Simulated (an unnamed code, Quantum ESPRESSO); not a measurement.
# Work function of Li(100), 7 layers, part 3 of 5

Wanted: work functions and the surface dipole of Li(100), 7 layers at several levels, with their cost.

Quantum ESPRESSO 7.5; plane-wave DFT, PBE, GBRV ultrasoft pseudopotentials; geometry and cross-check by the unnamed code with PAW datasets.

So far. Step 5 (Macroscopic average): Where the running mean is not flat inside, average.x's window, rounded to the grid, doesn't match the spacings there. Step 6 (Valence density): The density integrates to 21.000 electrons, as the 21 of the input ask.

## 7. Projected density of states

projwfc.x splits the states by atom and orbital; the spilling says how much the atomic basis misses.

File pdos.in:

```
&projwfc
  prefix = 'scf'
  outdir = './out'
  filpdos = 'pdos'
  Emin = -9.129
  Emax = 2.871
  DeltaE = 0.1
  ngauss = 0
  degauss = 0.01
/
```

On the command line:

```
$ OMP_NUM_THREADS=1 mpirun -n 2 projwfc.x -in pdos.in > pdos.out
```

The log of the run:

```text
[banner, memory and clock lines left out]
Program PROJWFC v.7.5 starts

          URL

     ./out/scf.save/

     IMPORTANT: XC functional enforced from input :
     Exchange-correlation= PBE
                           (   1   4   3   4   0   0   0)
     Any further DFT definition will be discarded
     Please, verify this is what you really want

     negative rho (up, down):  1.162E-05 0.000E+00

     Gaussian broadening (read from input): ngauss,degauss=   0    0.010000

     Calling projwave ....

  Problem Sizes
  natomwfc =           35
  nbnd     =           15
  nkstot   =           15
  npwx     =         4692
  nkb      =           63

     Atomic states used for projection
     (read from pseudopotential files):

     state #   1: atom   1 (Li ), wfc  1 (l=0 m= 1)
     state #   2: atom   1 (Li ), wfc  2 (l=0 m= 1)
     state #   3: atom   1 (Li ), wfc  3 (l=1 m= 1)
     state #   4: atom   1 (Li ), wfc  3 (l=1 m= 2)
     state #   5: atom   1 (Li ), wfc  3 (l=1 m= 3)
     state #   6: atom   2 (Li ), wfc  1 (l=0 m= 1)
     state #   7: atom   2 (Li ), wfc  2 (l=0 m= 1)
     state #   8: atom   2 (Li ), wfc  3 (l=1 m= 1)
     state #   9: atom   2 (Li ), wfc  3 (l=1 m= 2)
     state #  10: atom   2 (Li ), wfc  3 (l=1 m= 3)
     state #  11: atom   3 (Li ), wfc  1 (l=0 m= 1)
     state #  12: atom   3 (Li ), wfc  2 (l=0 m= 1)
     state #  13: atom   3 (Li ), wfc  3 (l=1 m= 1)
     state #  14: atom   3 (Li ), wfc  3 (l=1 m= 2)
     state #  15: atom   3 (Li ), wfc  3 (l=1 m= 3)
     state #  16: atom   4 (Li ), wfc  1 (l=0 m= 1)
     state #  17: atom   4 (Li ), wfc  2 (l=0 m= 1)
     state #  18: atom   4 (Li ), wfc  3 (l=1 m= 1)
     state #  19: atom   4 (Li ), wfc  3 (l=1 m= 2)
     state #  20: atom   4 (Li ), wfc  3 (l=1 m= 3)
     state #  21: atom   5 (Li ), wfc  1 (l=0 m= 1)
     state #  22: atom   5 (Li ), wfc  2 (l=0 m= 1)
     state #  23: atom   5 (Li ), wfc  3 (l=1 m= 1)
     state #  24: atom   5 (Li ), wfc  3 (l=1 m= 2)
     state #  25: atom   5 (Li ), wfc  3 (l=1 m= 3)
     state #  26: atom   6 (Li ), wfc  1 (l=0 m= 1)
     state #  27: atom   6 (Li ), wfc  2 (l=0 m= 1)
     state #  28: atom   6 (Li ), wfc  3 (l=1 m= 1)
     state #  29: atom   6 (Li ), wfc  3 (l=1 m= 2)
     state #  30: atom   6 (Li ), wfc  3 (l=1 m= 3)
     state #  31: atom   7 (Li ), wfc  1 (l=0 m= 1)
     state #  32: atom   7 (Li ), wfc  2 (l=0 m= 1)
     state #  33: atom   7 (Li ), wfc  3 (l=1 m= 1)
     state #  34: atom   7 (Li ), wfc  3 (l=1 m= 2)
     state #  35: atom   7 (Li ), wfc  3 (l=1 m= 3)

[... projections of each state ...]
Lowdin Charges:

     Atom #   1: total charge =   2.8786, s =  2.3040,
     Atom #   1: total charge =   2.8786, p =  0.5746, pz=  0.1209, px=  0.2268, py=  0.2268,
     Atom #   2: total charge =   3.1151, s =  2.2409,
     Atom #   2: total charge =   3.1151, p =  0.8742, pz=  0.3036, px=  0.2853, py=  0.2853,
     Atom #   3: total charge =   3.0042, s =  2.2198,
     Atom #   3: total charge =   3.0042, p =  0.7843, pz=  0.2612, px=  0.2616, py=  0.2616,
     Atom #   4: total charge =   2.9937, s =  2.2169,
     Atom #   4: total charge =   2.9937, p =  0.7768, pz=  0.2745, px=  0.2512, py=  0.2512,
     Atom #   5: total charge =   3.0042, s =  2.2198,
     Atom #   5: total charge =   3.0042, p =  0.7843, pz=  0.2612, px=  0.2616, py=  0.2616,
     Atom #   6: total charge =   3.1151, s =  2.2409,
     Atom #   6: total charge =   3.1151, p =  0.8742, pz=  0.3036, px=  0.2853, py=  0.2853,
     Atom #   7: total charge =   2.8786, s =  2.3040,
     Atom #   7: total charge =   2.8786, p =  0.5746, pz=  0.1209, px=  0.2268, py=  0.2268,
     Spilling Parameter:   0.0005
```

Read from the output:

* spilling of the projection: 5.00e-4

Projected DOS an atom over height of the atomic layer and energy from the Fermi level. Columns are the atomic layers from the bottom up.

Values in states/eV, 22 rows by 7 columns, each cell a mean:
```
0.61 0.36 0.33 0.31 0.33 0.36 0.61
0.86 0.75 0.72 0.69 0.72 0.75 0.86
0.59 0.46 0.48 0.51 0.48 0.46 0.59
0.42 0.42 0.35 0.32 0.35 0.42 0.42
0.39 0.50 0.41 0.45 0.41 0.50 0.39
0.31 0.41 0.30 0.35 0.30 0.41 0.31
0.30 0.39 0.34 0.29 0.34 0.39 0.30
0.20 0.29 0.31 0.29 0.31 0.29 0.20
0.16 0.22 0.20 0.17 0.20 0.22 0.16
0.14 0.21 0.24 0.24 0.24 0.21 0.14
0.05 0.09 0.12 0.13 0.12 0.09 0.05
0.00 0.01 0.01 0.01 0.01 0.01 0.00
0.00 0.00 0.00 0.00 0.00 0.00 0.00
0.00 0.00 0.00 0.00 0.00 0.00 0.00
0.00 0.00 0.00 0.00 0.00 0.00 0.00
0.00 0.00 0.00 0.00 0.00 0.00 0.00
0.00 0.00 0.00 0.00 0.00 0.00 0.00
0.00 0.00 0.00 0.00 0.00 0.00 0.00
0.00 0.00 0.00 0.00 0.00 0.00 0.00
0.00 0.00 0.00 0.00 0.00 0.00 0.00
0.00 0.00 0.00 0.00 0.00 0.00 0.00
0.00 0.00 0.00 0.00 0.00 0.00 0.00
```
Columns: height of the atomic layer (Å) from 8.10 to 18.4; rows upwards: energy from the Fermi level (eV) from -8.00 to 1.10.

The atomic orbitals miss 0.1 % of the occupied states; for empty states the projections can miss much more.

## 8. SCF with pw.x: open boundaries by the effective screening medium

The effective screening medium with bc1 puts vacuum on both sides and removes the images along the normal. The slab must sit about z = 0, symmetry is kept, and the .esm1 file holds the planar potential.

File esm.in:

```
&control
  prefix = 'esm'
  outdir = './out'
  pseudo_dir = './pseudo'
  calculation = 'scf'
  tprnfor = .true.
/
&system
  ibrav = 0
  nat = 7
  ntyp = 1
  ecutwfc = 40
  ecutrho = 200
  occupations = 'smearing'
  smearing = 'mv'
  degauss = 0.02
  assume_isolated = 'esm'
  esm_bc = 'bc1'
/
&electrons
  conv_thr = 1e-07
  mixing_beta = 0.4
  electron_maxstep = 120
  mixing_mode = 'local-TF'
/
ATOMIC_SPECIES
  Li  6.9400  li_pbe_v1.4.uspp.F.UPF
CELL_PARAMETERS angstrom
  3.49000000000000 0.00000000000000 0.00000000000000
  0.00000000000000 3.49000000000000 0.00000000000000
  0.00000000000000 0.00000000000000 26.47000000000000
ATOMIC_POSITIONS crystal
  Li  0.000000000000 0.000000000000 -0.193897516325
  Li  0.500000000000 0.500000000000 -0.127659645641
  Li  0.000000000000 0.000000000000 -0.065923681396
  Li  0.500000000000 0.500000000000 0.000000005804
  Li  0.000000000000 0.000000000000 0.065923693004
  Li  0.500000000000 0.500000000000 0.127659663508
  Li  0.000000000000 0.000000000000 0.193897516325
K_POINTS automatic
  8 8 1 0 0 0
```

On the command line:

```
$ OMP_NUM_THREADS=1 mpirun -n 2 pw.x -nk 2 -in esm.in > esm.out
```

The log of the run:

```text
[banner, memory and clock lines left out]
Program PWSCF v.7.5 starts
[citation notice left out]

[...]
Message from routine setup:
[...]
bravais-lattice index     =            0
     lattice parameter (alat)  =       6.5951  a.u.
     unit-cell volume          =    2175.7119 (a.u.)^3
     number of atoms/cell      =            7
     number of atomic types    =            1
     number of electrons       =        21.00
     number of Kohn-Sham states=           15
     kinetic-energy cutoff     =      40.0000  Ry
     charge density cutoff     =     200.0000  Ry
     scf convergence threshold =      1.0E-07
     mixing beta               =       0.4000
     number of iterations used =            8  local-TF  mixing
     Exchange-correlation=  SLA  PW   PBX  PBC
                           (   1   4   3   4   0   0   0)

     Effective Screening Medium Method
     Boundary Conditions: Vacuum-Slab-Vacuum
     total charge in unit cell        =   0.0000
     grid points for fit at edges     =        4

[...]
PseudoPot. # 1 for Li read from file:
     ./pseudo/li_pbe_v1.4.uspp.F.UPF
     Pseudo is Ultrasoft, Zval =  3.0
     Generated by new atomic code, or converted to UPF format
     Using radial grid of  751 points,  5 beta functions with:
                l(1) =   0
                l(2) =   0
                l(3) =   0
                l(4) =   1
                l(5) =   1
     Q(r) pseudized with 10 coefficients,  rinner =    1.150   1.150   1.150

     atomic species   valence    mass     pseudopotential
     Li                3.00     6.94000     Li( 1.00)

     16 Sym. Ops., with inversion, found

[...]
number of k points=    15  Marzari-Vanderbilt smearing, width (Ry)=  0.0200
[...]
Dense  grid:   103745 G-vectors     FFT dimensions: (  30,  30, 225)

     Smooth grid:    74449 G-vectors     FFT dimensions: (  27,  27, 216)

     Initial potential from superposition of free atoms

     starting charge      17.8448, renormalised to      21.0000

     negative rho (up, down):  1.425E-04 0.000E+00
     Starting wfcs are   35 randomized atomic wfcs

     Self-consistent Calculation

     iteration #  1     ecut=    40.00 Ry     beta= 0.40
     Davidson diagonalization with overlap
     ethr =  1.00E-02,  avg # of iterations =  1.9

     negative rho (up, down):  3.703E-04 0.000E+00

     total energy              =    -101.64686482 Ry
     estimated scf accuracy    <       1.24505884 Ry

     iteration #  2     ecut=    40.00 Ry     beta= 0.40
[...]
negative rho (up, down):  1.404E-04 0.000E+00

[...]
total energy              =    -101.17395992 Ry
     estimated scf accuracy    <       0.71975304 Ry

     iteration #  3     ecut=    40.00 Ry     beta= 0.40
[...]
negative rho (up, down):  4.915E-07 0.000E+00

[...]
total energy              =    -101.20122777 Ry
     estimated scf accuracy    <       0.01925066 Ry

     iteration #  4     ecut=    40.00 Ry     beta= 0.40
[...]
c_bands:  1 eigenvalues not converged
     c_bands:  1 eigenvalues not converged
[...]
total energy              =    -101.25167344 Ry
     estimated scf accuracy    <       0.00622827 Ry

     iteration #  5     ecut=    40.00 Ry     beta= 0.40
[...]
c_bands:  1 eigenvalues not converged
     c_bands:  1 eigenvalues not converged
[...]
total energy              =    -101.25173775 Ry
     estimated scf accuracy    <       0.00344584 Ry

     iteration #  6     ecut=    40.00 Ry     beta= 0.40
[...]
c_bands:  1 eigenvalues not converged
[...]
total energy              =    -101.25287024 Ry
     estimated scf accuracy    <       0.00050459 Ry

[...]
iteration # 12     ecut=    40.00 Ry     beta= 0.40
[...]
negative rho (up, down):  2.317E-08 0.000E+00

[...]
total energy              =    -101.25307380 Ry
     estimated scf accuracy    <       0.00000249 Ry

     iteration # 13     ecut=    40.00 Ry     beta= 0.40
[...]
c_bands:  1 eigenvalues not converged
[...]
negative rho (up, down):  2.647E-07 0.000E+00

[...]
total energy              =    -101.25306841 Ry
     estimated scf accuracy    <       0.00000044 Ry

     iteration # 14     ecut=    40.00 Ry     beta= 0.40
[...]
c_bands:  1 eigenvalues not converged
     c_bands:  1 eigenvalues not converged
[...]
negative rho (up, down):  6.902E-06 0.000E+00

[...]
total energy              =    -101.25305863 Ry
     estimated scf accuracy    <       0.00000031 Ry

     iteration # 15     ecut=    40.00 Ry     beta= 0.40
[...]
negative rho (up, down):  1.090E-05 0.000E+00

[...]
End of self-consistent calculation

          k = 0.0000 0.0000 0.0000 (  9381 PWs)   bands (ev):

   -50.3057 -50.3057 -49.5907 -49.5599 -49.5575 -49.5186 -49.5186  -6.4100
    -5.9723  -5.2361  -4.2753  -3.2174  -2.2230  -1.0287  -0.0530

          k = 0.0000 0.1250 0.0000 (  9345 PWs)   bands (ev):

   -50.3055 -50.3055 -49.5901 -49.5595 -49.5575 -49.5187 -49.5187  -6.2653
    -5.8278  -5.0904  -4.1303  -3.0709  -2.0766  -0.8934   0.0783

[...]
the Fermi energy is    -2.9790 ev

!    total energy              =    -101.25305701 Ry
     estimated scf accuracy    <       0.00000005 Ry
     smearing contrib. (-TS)   =      -0.00182577 Ry
     internal energy E=F+TS    =    -101.25123124 Ry

     The total energy is F=E-TS. E is the sum of the following terms:
     one-electron contribution =     886.34242854 Ry
     hartree contribution      =    -454.76268447 Ry
     xc contribution           =     -23.52689122 Ry
     ewald contribution        =    -509.30408408 Ry

     convergence has been achieved in  15 iterations

     Forces acting on atoms (cartesian axes, Ry/au):

     atom    1 type  1   force =     0.00000000    0.00000000    0.00022560
     atom    2 type  1   force =     0.00000000    0.00000000   -0.00018405
     atom    3 type  1   force =     0.00000000    0.00000000    0.00048942
     atom    4 type  1   force =     0.00000000    0.00000000    0.00000000
     atom    5 type  1   force =     0.00000000    0.00000000   -0.00048942
     atom    6 type  1   force =     0.00000000    0.00000000    0.00018405
     atom    7 type  1   force =     0.00000000    0.00000000   -0.00022560

     Total force =     0.000805     Total SCF correction =     0.000141
     SCF correction compared to forces is large: reduce conv_thr to get better values

[...]
```

Read from the output:

| Item | Value |
| --- | --- |
| Fermi energy | -2.979 eV |
| vacuum line at the lower end of the cell, over the Fermi level | 2.979 eV |
| vacuum line at the upper end of the cell, over the Fermi level | 2.979 eV |

Electrostatic potential energy of an electron; zero at the Fermi level. The potential energy, planar mean by z:

z (Å), potential energy, planar mean (eV) and a bar from the least value:
```
    -13.0       2.98 ##############################
    -12.5       2.98 ##############################
    -12.0       2.98 ##############################
    -11.5       2.98 ##############################
    -11.0       2.98 ##############################
    -10.5       2.98 ##############################
    -10.0       2.98 ##############################
     -9.5       2.98 ##############################
     -9.0       2.97 ##############################
     -8.5       2.96 ##############################
     -8.0       2.93 ##############################
     -7.5       2.84 #############################
     -7.0       2.64 ############################
     -6.5       2.18 ########################
     -6.0       1.19 #################
     -5.5      -0.71 ###
     -5.0      -1.15 
     -4.5       0.27 ##########
     -4.0       0.42 ###########
     -3.5      -0.79 ###
     -3.0      -0.50 #####
     -2.5       0.33 ###########
     -2.0      -0.78 ###
     -1.5      -0.70 ###
     -1.0       0.59 #############
     -0.5      -0.04 ########
      0.0      -0.93 ##
      0.5      -0.04 ########
      1.0       0.59 #############
      1.5      -0.70 ###
      2.0      -0.78 ###
      2.5       0.33 ###########
      3.0      -0.50 #####
      3.5      -0.79 ###
      4.0       0.41 ###########
      4.5       0.27 ##########
      5.0      -1.15 
      5.5      -0.71 ###
      6.0       1.19 #################
      6.5       2.18 ########################
      7.0       2.64 ############################
      7.5       2.84 #############################
      8.0       2.93 ##############################
      8.5       2.96 ##############################
      9.0       2.97 ##############################
      9.5       2.98 ##############################
     10.0       2.98 ##############################
     10.5       2.98 ##############################
     11.0       2.98 ##############################
     11.5       2.98 ##############################
     12.0       2.98 ##############################
     12.5       2.98 ##############################
     13.0       2.98 ##############################
```

The vacuum levels are read from the outermost 0.7 Å of the cell on either side.

The run needed 15 iterations to bring the estimated error under 1e-07 Ry; the largest force on any atom, held or free, is 0.01 eV/Å.

The upper level is 2.979 eV against 2.978 eV from the periodic run.

(Continued in part 4 of 5.)

[Logs are printed without paths, hosts, clocks, repeated set-up lines and the standing remarks that a program may print on its own settings, such as how far it seeks lower states.]

[Hosts, paths, dates, database ids (printed as entryN), source tags and the programs' standing remarks are cut or masked in the printed files.]

[Maps of the electrostatic potential energy from the unnamed code leave out the sawtooth potential of an applied field or a dipole correction, so their vacuum need not be flat; planar profiles and work functions include it.]
